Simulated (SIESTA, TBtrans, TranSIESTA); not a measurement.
# Green-function transport: Al chain with one bond drawn out by 0.3 Å, first of a series

How does the conductance change along a series of junctions, the first being Al chain with one bond drawn out by 0.3 Å? The current runs along the third cell vector; the first and last atoms are layers of the leads.

Calculated with SIESTA 5.4.2, TranSIESTA 5.4.2 and TBtrans 5.4.2; PBE, numerical atomic orbitals (DZP), PseudoDojo norm-conserving files converted to PSML; Green functions with half-infinite leads, in the first sound run; inputs show where later runs differ.

## (1) Starting point

The cell holds 12 atoms: 12 Al. Its edges and angles: a = 9.000 Å, b = 9.000 Å, c = 29.100 Å, α = 90.0°, β = 90.0°, γ = 90.0°. Regions: left electrode layer, 4 atoms (4 Al); scattering region, 4 atoms (4 Al); right electrode layer, 4 atoms (4 Al). Vacuum lies along a and b. The structure's axis is c.

Structure file:

```cif
data_structure
_symmetry_space_group_name_H-M 'P 1'
_symmetry_Int_Tables_number 1
_cell_length_a 9.0000
_cell_length_b 9.0000
_cell_length_c 29.1000
_cell_angle_alpha 90.000
_cell_angle_beta 90.000
_cell_angle_gamma 90.000
_cell_volume 2357.10
loop_
_atom_site_label
_atom_site_type_symbol
_atom_site_fract_x
_atom_site_fract_y
_atom_site_fract_z
_atom_site_occupancy
Al1 Al 0.50000 0.50000 0.04124 1
Al2 Al 0.50000 0.50000 0.12371 1
Al3 Al 0.50000 0.50000 0.20619 1
Al4 Al 0.50000 0.50000 0.28866 1
Al5 Al 0.50000 0.50000 0.37113 1
Al6 Al 0.50000 0.50000 0.45361 1
Al7 Al 0.50000 0.50000 0.54639 1
Al8 Al 0.50000 0.50000 0.62887 1
Al9 Al 0.50000 0.50000 0.71134 1
Al10 Al 0.50000 0.50000 0.79381 1
Al11 Al 0.50000 0.50000 0.87629 1
Al12 Al 0.50000 0.50000 0.95876 1
```

## (2) One principal layer of the lead

First the electrode alone: a periodic run of one principal layer, saved for the self-energies. Its Fermi level is the reference for all that follows.

The input, ELEC.fdf:

```
SystemLabel ELEC
NumberOfAtoms 4
NumberOfSpecies 1
%block ChemicalSpeciesLabel
  1 13 Al
%endblock ChemicalSpeciesLabel
LatticeConstant 1.0 Ang
%block LatticeVectors
  9.000000 0.000000 0.000000
  0.000000 9.000000 0.000000
  0.000000 0.000000 9.600000
%endblock LatticeVectors
AtomicCoordinatesFormat Ang
%block AtomicCoordinatesAndAtomicSpecies
  4.500000 4.500000 1.200000 1
  4.500000 4.500000 3.600000 1
  4.500000 4.500000 6.000000 1
  4.500000 4.500000 8.400000 1
%endblock AtomicCoordinatesAndAtomicSpecies
XC.Functional GGA
XC.Authors PBE
PAO.BasisSize DZP
PAO.EnergyShift 0.01 Ry
PAO.SplitNorm 0.15
Mesh.Cutoff 250 Ry
ElectronicTemperature 300 K
Spin non-polarized
MaxSCFIterations 200
SCF.MustConverge true
SCF.DM.Tolerance 0.0001
SCF.H.Tolerance 0.001 eV
SCF.Mixer.Method Pulay
SCF.Mixer.Weight 0.1
SCF.Mixer.History 10
WriteMullikenPop 1
%block kgrid.MonkhorstPack
  1 0 0 0.0
  0 1 0 0.0
  0 0 32 0.0
%endblock kgrid.MonkhorstPack
Diag.ParallelOverK true
TS.HS.Save true
TS.DE.Save true
```

On the command line:

```console
OMP_NUM_THREADS=1 mpirun -n 4 siesta ELEC.fdf > s0.lead.out
```

What it wrote:

```text
[set-up: chosen lines alone; mixer, timer, moment and ruler lines and repeats of a warning are left out throughout]
                           *  WELCOME TO SIESTA  *
reinit: Reading from file ELEC.fdf
reinit: System Label: ELEC
%block PAO.Basis                 # Define Basis set
# WARNING: This information might be incomplete!
Al                    2                    # Species label, number of l-shells
 n=3   0   2                         # n, l, Nzeta
   6.130      4.449
   1.000      1.000
 n=3   1   2 P   1                   # n, l, Nzeta, Polarization, NzetaPol
   7.969      5.883
   1.000      1.000
%endblock PAO.Basis
siesta: System type = chain
initatomlists: Number of atoms, orbitals, and projectors:      4    52    72
redata: Spin configuration                          = none
redata: Mesh Cutoff                                 =   250.0000 Ry
redata: Max. number of SCF Iter                     =      200
Total number of electrons:    12.000000
siesta: k-grid: Number of k-points = 17
Attempting to read DM from file... Failed...
InitMesh: MESH = 90 x 90 x 96 = 777600
InitMesh: Mesh cutoff (required, used) =   250.000   276.377 Ry
[...]
iscf     Eharris(eV)        E_KS(eV)     FreeEng(eV)     dDmax    Ef(eV) dHmax(eV)
   scf:    1     -243.498079     -243.576316     -243.588096  1.621059 -3.955039  0.448351
   scf:    2     -243.589291     -243.582865     -243.594641  0.003468 -3.941407  0.379832
   scf:    3     -243.617365     -243.601902     -243.613660  0.018728 -3.873696  0.027451
   scf:    4     -243.603066     -243.602528     -243.614285  0.003352 -3.914927  0.012426
   scf:    5     -243.602540     -243.602535     -243.614291  0.000445 -3.909410  0.000601
   scf:    6     -243.602535     -243.602535     -243.614291  0.000073 -3.908978  0.000008
SCF Convergence by DM+H criterion
max |DM_out - DM_in|         :     0.0000731563
max |H_out - H_in|      (eV) :     0.0000080194
SCF cycle converged after 6 iterations
[...]
siesta: E_KS(eV) =             -243.6025
[...]
Max    0.000000    constrained
[...]
siesta: Final energy (eV):
siesta:  Band Struct. =     -83.016510
siesta:       Kinetic =      80.159654
siesta:       Hartree =     146.834328
siesta:         Edftu =       0.000000
siesta:       Eso     =       0.000000
siesta:    Ext. field =       0.000000
siesta:         Exch. =     -94.309388
siesta:         Corr. =     -12.660228
siesta:     Bulk bias =       0.000000
siesta:   Exch.-corr. =    -106.969617
siesta:  Ion-electron =    -353.886430
siesta:       Ion-ion =      -9.740470
siesta:       Ekinion =       0.000000
siesta: D3 dispersion =       0.000000
siesta:         Total =    -243.602535
siesta:         Fermi =      -3.908978
[...]
WARNING: BASIS_ENTHALPY and BASIS_HARRIS_ENTHALPY files are deprecated. They will be removed in future releases.
[...]
Mulliken Atomic Populations:
Atom #   charge [q] valence [e]  Species
     1     0.000000    3.000000  Al
     2     0.000000    3.000000  Al
     3    -0.000000    3.000000  Al
     4    -0.000000    3.000000  Al
--------------------
 Total    -0.000000
[...]
Job completed
Job completed
```

The job ended after 2.8 s (4 MPI ranks of Arm Neoverse V2, shared host; peak memory 0.73 GiB).

This step gave:

```yaml
free_energy: -243.6143 eV
fermi_energy: -3.909 eV
orbitals: 52
largest_coupling_past_the_next_principal_layer: 0 eV
```

SIESTA lists orbital radii in bohr. The longest on the lead's atoms, 7.97 bohr, is 4.22 Å, so two such orbitals overlap up to 8.43 Å; the nearest atoms of layers two apart are 12.00 Å apart. The projectors of the pseudopotentials let the Hamiltonian reach a little farther than the overlap.

The open system couples each principal layer to its neighbours alone. The stored Hamiltonian has no element past the next layer.

## (3) The junction at zero bias, case stretch 0.3 Å

This step: PBE, numerical atomic orbitals (DZP), PseudoDojo norm-conserving files converted to PSML; open system by non-equilibrium Green functions (TranSIESTA 5.4.2).

The scattering region is made self-consistent with the leads attached; the density comes from a contour in the complex plane, and the charge is free to flow in or out.

The input, DEV.fdf:

```
SystemLabel DEV
NumberOfAtoms 12
NumberOfSpecies 1
%block ChemicalSpeciesLabel
  1 13 Al
%endblock ChemicalSpeciesLabel
LatticeConstant 1.0 Ang
%block LatticeVectors
  9.000000 0.000000 0.000000
  0.000000 9.000000 0.000000
  0.000000 0.000000 29.100000
%endblock LatticeVectors
AtomicCoordinatesFormat Ang
%block AtomicCoordinatesAndAtomicSpecies
  4.500000 4.500000 1.200000 1
  4.500000 4.500000 3.600000 1
  4.500000 4.500000 6.000000 1
  4.500000 4.500000 8.400000 1
  4.500000 4.500000 10.800000 1
  4.500000 4.500000 13.200000 1
  4.500000 4.500000 15.900000 1
  4.500000 4.500000 18.300000 1
  4.500000 4.500000 20.700000 1
  4.500000 4.500000 23.100000 1
  4.500000 4.500000 25.500000 1
  4.500000 4.500000 27.900000 1
%endblock AtomicCoordinatesAndAtomicSpecies
XC.Functional GGA
XC.Authors PBE
PAO.BasisSize DZP
PAO.EnergyShift 0.01 Ry
PAO.SplitNorm 0.15
Mesh.Cutoff 250 Ry
ElectronicTemperature 300 K
Spin non-polarized
MaxSCFIterations 200
SCF.MustConverge true
SCF.DM.Tolerance 0.002
SCF.H.Tolerance 0.03 eV
TS.SCF.DM.Tolerance 0.0001
TS.SCF.H.Tolerance 2.205e-04 Ry
SCF.Mixer.Method Pulay
SCF.Mixer.Weight 0.1
SCF.Mixer.History 10
WriteMullikenPop 1
%block kgrid.MonkhorstPack
  1 0 0 0.0
  0 1 0 0.0
  0 0 6 0.0
%endblock kgrid.MonkhorstPack
%block TS.Elecs
  Left
  Right
%endblock TS.Elecs
%block TS.Elec.Left
  HS ELEC.TSHS
  DM-init bulk
  chemical-potential Left
  semi-inf-direction -A3
  electrode-position 1
  bulk true
  Eta 0.0001 eV
  Out-of-core true
  tbt.Out-of-core false
%endblock TS.Elec.Left
%block TS.Elec.Right
  HS ELEC.TSHS
  DM-init bulk
  chemical-potential Right
  semi-inf-direction +A3
  electrode-position end -1
  bulk true
  Eta 0.0001 eV
  Out-of-core true
  tbt.Out-of-core false
%endblock TS.Elec.Right
%block TS.ChemPots
  Left
  Right
%endblock TS.ChemPots
%block TS.ChemPot.Left
  mu V/2
  contour.eq
    begin
      C-Left
      T-Left
    end
%endblock TS.ChemPot.Left
%block TS.Contour.C-Left
  part circle
  from -30.0 eV + V/2 to -10 kT + V/2
  points 25
  method g-legendre
%endblock TS.Contour.C-Left
%block TS.Contour.T-Left
  part tail
  from prev to inf
  points 10
  method g-fermi
%endblock TS.Contour.T-Left
%block TS.ChemPot.Right
  mu -V/2
  contour.eq
    begin
      C-Right
      T-Right
    end
%endblock TS.ChemPot.Right
%block TS.Contour.C-Right
  part circle
  from -30.0 eV - V/2 to -10 kT - V/2
  points 25
  method g-legendre
%endblock TS.Contour.C-Right
%block TS.Contour.T-Right
  part tail
  from prev to inf
  points 10
  method g-fermi
%endblock TS.Contour.T-Right
TS.Elecs.Neglect.Principal true
TS.Contours.Eq.Pole 2.5 eV
%block TS.Contours.nEq
  neq
%endblock TS.Contours.nEq
%block TS.Contour.nEq.neq
  part line
  from -|V|/2 - 5 kT to |V|/2 + 5 kT
  delta 0.02 eV
  method mid-rule
%endblock TS.Contour.nEq.neq
SaveElectrostaticPotential true
DM.UseSaveDM true
SolutionMethod transiesta
TS.Voltage 0 eV
TS.SCF.dQ.Converge false
TS.Contours.nEq.Eta 0.005 eV
```

On the command line:

```console
OMP_NUM_THREADS=1 mpirun -n 4 siesta DEV.fdf > s0.scf0.out
```

What it wrote:

```text
[set-up: chosen lines alone; mixer, timer, moment and ruler lines and repeats of a warning are left out throughout]
                           *  WELCOME TO SIESTA  *
reinit: Reading from file DEV.fdf
reinit: System Label: DEV
# WARNING: This information might be incomplete!
siesta: System type = chain
initatomlists: Number of atoms, orbitals, and projectors:     12   156   216
redata: Spin configuration                          = none
redata: Mesh Cutoff                                 =   250.0000 Ry
redata: Max. number of SCF Iter                     =      200
Total number of electrons:    36.000000
siesta: k-grid: Number of k-points = 4
ts: Voltage                                         =    0.0000 Volts
ts: Electronic temperature                          =  300.000000 K
ts: Solution method                                 =    BTD
ts:           >> Electrodes <<
ts: >> Left
ts:   Semi-infinite direction for electrode         = negative wrt. E3
ts:   Chemical shift                                =    0.000000 eV
ts:   Electronic temperature                        =  300.000000 K
ts:   Bulk H, S in electrode region                 =    T
ts: >> Right
ts:   Semi-infinite direction for electrode         = positive wrt. E3
ts:   Chemical shift                                =    0.000000 eV
ts:   Electronic temperature                        =  300.000000 K
ts:   Bulk H, S in electrode region                 =    T
ts:            >> Residual contour <<
ts:    Number of poles                              =   16
ts:          >> Equilibrium contour <<
 Left principal cell is perfect!
 Right principal cell is perfect!
Attempting to read DM, EDM from TSDE file... Failed...
Attempting to read DM from file... Failed...
transiesta: Initialization run using siesta
InitMesh: MESH = 90 x 90 x 288 = 2332800
InitMesh: Mesh cutoff (required, used) =   250.000   270.708 Ry
[...]
iscf     Eharris(eV)        E_KS(eV)     FreeEng(eV)     dDmax    Ef(eV) dHmax(eV)
   scf:    1     -724.569030     -728.549572     -728.572501  1.625913 -3.909163  6.875636
   scf:    2     -700.159416     -722.367955     -722.405848  0.162808 -4.111302 15.197621
   scf:    3     -731.476480     -730.470440     -730.507531  0.067293 -3.963545  1.202050
   scf:    4     -730.584470     -730.559277     -730.595484  0.013150 -3.961040  0.594196
   scf:    5     -730.585025     -730.573325     -730.609295  0.002829 -3.956219  0.553805
   scf:    6     -730.611591     -730.598396     -730.634421  0.006590 -3.947870  0.104525
   scf:    7     -730.603131     -730.604953     -730.640813  0.007379 -3.965704  0.203951
   scf:    8     -730.602555     -730.603790     -730.639633  0.000330 -3.966025  0.238995
   scf:    9     -730.570048     -730.589448     -730.625151  0.002342 -3.997616  0.571684
   scf:   10     -730.607418     -730.609170     -730.645217  0.005933 -3.999822  0.060739
   scf:   11     -730.609596     -730.609439     -730.645451  0.000536 -4.001586  0.024166
SCF Convergence by DM+H criterion
max |DM_out - DM_in|         :     0.0005358488
max |H_out - H_in|      (eV) :     0.0241663455
SCF cycle converged after 11 iterations
[...]
*  WELCOME TO TRANSIESTA  *
[...]
transiesta: Initializing bulk DM in electrodes.
[...]
transiesta: Charge distribution, target =     36.00000
Total charge                  [Q]  :     35.99792
Device                        [D]  :     10.69143
Left                          [E1] :    10.71247
Left                 / device [C1] :     1.29702
Right                         [E2] :    10.71247
Right                / device [C2] :     1.29700
Other                         [O]  :      1.28753
Excess charge                [dQ]  : -2.08016E-03
ts-q:         D        E1        C1        E2        C2         dQ
ts-q:    10.816    10.712     1.314    10.712     1.315  0.158E+00
[...]
iscf     Eharris(eV)        E_KS(eV)     FreeEng(eV)     dDmax    Ef(eV) dHmax(eV)
ts-scf:    1     -977.548004     -977.052713     -977.052713  0.008822 -4.001586  1.039106
ts-q:    10.062    10.712     1.260    10.712     1.254 -0.711E+00
ts-scf:    2     -964.533771     -972.002920     -972.002920  0.048889 -4.001586  4.092122
ts-q:    10.681    10.712     1.312    10.712     1.311  0.155E-01
ts-scf:    3     -980.373554     -976.491237     -976.491237  0.046016 -4.001586  0.098416
ts-q:    10.678    10.712     1.309    10.712     1.310  0.100E-01
ts-scf:    4     -976.404215     -976.448110     -976.448110  0.001960 -4.001586  0.077009
ts-q:    10.678    10.712     1.310    10.712     1.309  0.903E-02
ts-scf:    5     -976.440366     -976.444327     -976.444327  0.000719 -4.001586  0.054666
ts-q:    10.672    10.712     1.308    10.712     1.308  0.813E-03
ts-scf:    6     -976.406293     -976.425841     -976.425841  0.001515 -4.001586  0.022427
ts-q:    10.689    10.712     1.307    10.712     1.308  0.168E-01
ts-scf:    7     -976.569386     -976.497252     -976.497252  0.002077 -4.001586  0.097824
ts-q:    10.656    10.712     1.306    10.712     1.305 -0.208E-01
ts-scf:    8     -976.087561     -976.296215     -976.296215  0.003116 -4.001586  0.126274
ts-q:    10.652    10.712     1.306    10.712     1.305 -0.244E-01
ts-scf:    9     -976.258040     -976.277434     -976.277434  0.000594 -4.001586  0.147247
ts-q:    10.676    10.712     1.307    10.712     1.307  0.251E-02
ts-scf:   10     -976.573392     -976.424475     -976.424475  0.002372 -4.001586  0.009666
ts-q:    10.674    10.712     1.307    10.712     1.307 -0.789E-04
ts-scf:   11     -976.389563     -976.407164     -976.407164  0.000415 -4.001586  0.004949
ts-q:    10.674    10.712     1.307    10.712     1.307  0.855E-03
ts-scf:   12     -976.422489     -976.414778     -976.414778  0.000221 -4.001586  0.000570
ts-q:    10.674    10.712     1.307    10.712     1.307  0.842E-03
ts-scf:   13     -976.414568     -976.414673     -976.414673  0.000007 -4.001586  0.000556
SCF Convergence by DM+H criterion
max |DM_out - DM_in|         :     0.0000072345
max |H_out - H_in|      (eV) :     0.0005559035
     Q(TS) - Q(dev)          :     0.0008422992
SCF cycle converged after 13 iterations
[...]
siesta: E_KS(eV) =             -730.6085
[...]
Max    1.603168    constrained
[...]
Max    1.603168    constrained
[...]
transiesta: Charge distribution, target =     36.00000
Total charge                  [Q]  :     36.00084
Device                        [D]  :     10.67415
Left                          [E1] :    10.71247
Left                 / device [C1] :     1.30711
Right                         [E2] :    10.71247
Right                / device [C2] :     1.30711
Other                         [O]  :      1.28753
Excess charge                [dQ]  :  8.42299E-04
[...]
siesta: Final energy (eV):
siesta:  Band Struct. =    -252.125009
siesta:       Kinetic =     238.951750
siesta:       Hartree =     431.763269
siesta:         Edftu =       0.000000
siesta:       Eso     =       0.000000
siesta:    Ext. field =       0.000000
siesta:         Exch. =    -282.006424
siesta:         Corr. =     -37.857396
siesta:     Bulk bias =       0.000000
siesta:   Exch.-corr. =    -319.863820
siesta:  Ion-electron =   -1047.015995
siesta:       Ion-ion =     -34.443654
siesta:       Ekinion =       0.000000
siesta: D3 dispersion =       0.000000
siesta:         Total =    -730.608451
ts:         E-dN  =       0.000000
ts:     Band Stru =     -95.639937
ts:       Kinetic =      84.165956
ts:      Ion-elec =   -1138.036424
ts:         Total =    -976.414673
siesta:         Fermi =      -4.001586
siesta: Atomic forces (eV/Ang):
siesta:      1    0.000000   -0.000000   -0.000045
siesta:      2    0.000000    0.000000   -0.000607
siesta:      3   -0.000000   -0.000000    0.023035
siesta:      4   -0.000000    0.000000   -0.004306
siesta:      5   -0.000000    0.000000   -0.094091
siesta:      6    0.000000   -0.000000    1.603103
siesta:      7   -0.000000    0.000000   -1.603168
siesta:      8   -0.000000   -0.000000    0.094064
siesta:      9    0.000000   -0.000000    0.004310
siesta:     10    0.000000    0.000000   -0.022999
siesta:     11    0.000000    0.000000    0.000634
siesta:     12   -0.000000    0.000000    0.000070
siesta: ----------------------------------------
siesta:    Tot    0.000000    0.000000    0.000000
[...]
WARNING: BASIS_ENTHALPY and BASIS_HARRIS_ENTHALPY files are deprecated. They will be removed in future releases.
[...]
Mulliken Atomic Populations:
Atom #   charge [q] valence [e]  Species
     1     0.000000    3.000000  Al
     2    -0.000000    3.000000  Al
     3    -0.000502    3.000502  Al
     4    -0.009287    3.009287  Al
     5     0.002527    2.997473  Al
     6     0.006848    2.993152  Al
     7     0.006845    2.993155  Al
     8     0.002517    2.997483  Al
     9    -0.009288    3.009288  Al
    10    -0.000502    3.000502  Al
    11    -0.000000    3.000000  Al
    12    -0.000000    3.000000  Al
--------------------
 Total    -0.000842
[...]
dhscf: Vacuum level (max, mean) =   -0.089795   -0.113261 eV
[...]
Job completed
Job completed
```

Run time: 18 s. Hardware: 4 MPI ranks; peak memory 1 GiB.

Numbers from this step:

```yaml
orbitals: 156
excess_charge_of_the_open_region: 8.42e-4 e
```

The open region is not held to a fixed charge; it ends 8.4e-4 electron over neutrality, which is small. The largest force on an atom between the electrode layers and over 3 Å from them is 1.6 eV/Å, so this geometry lies well off its minimum at this level.

(Part 1 of 5 ends here.)

[Logs are printed without paths, hosts, clocks, repeated set-up lines and the standing remarks that a program may print on its own settings, such as how far it seeks lower states.]

[Hosts, paths, dates, database ids (printed as entryN), source tags and the programs' standing remarks are cut or masked in the printed files.]

[The hand estimate by Mott's formula is printed only where it lies within 25 % of the full integral.]
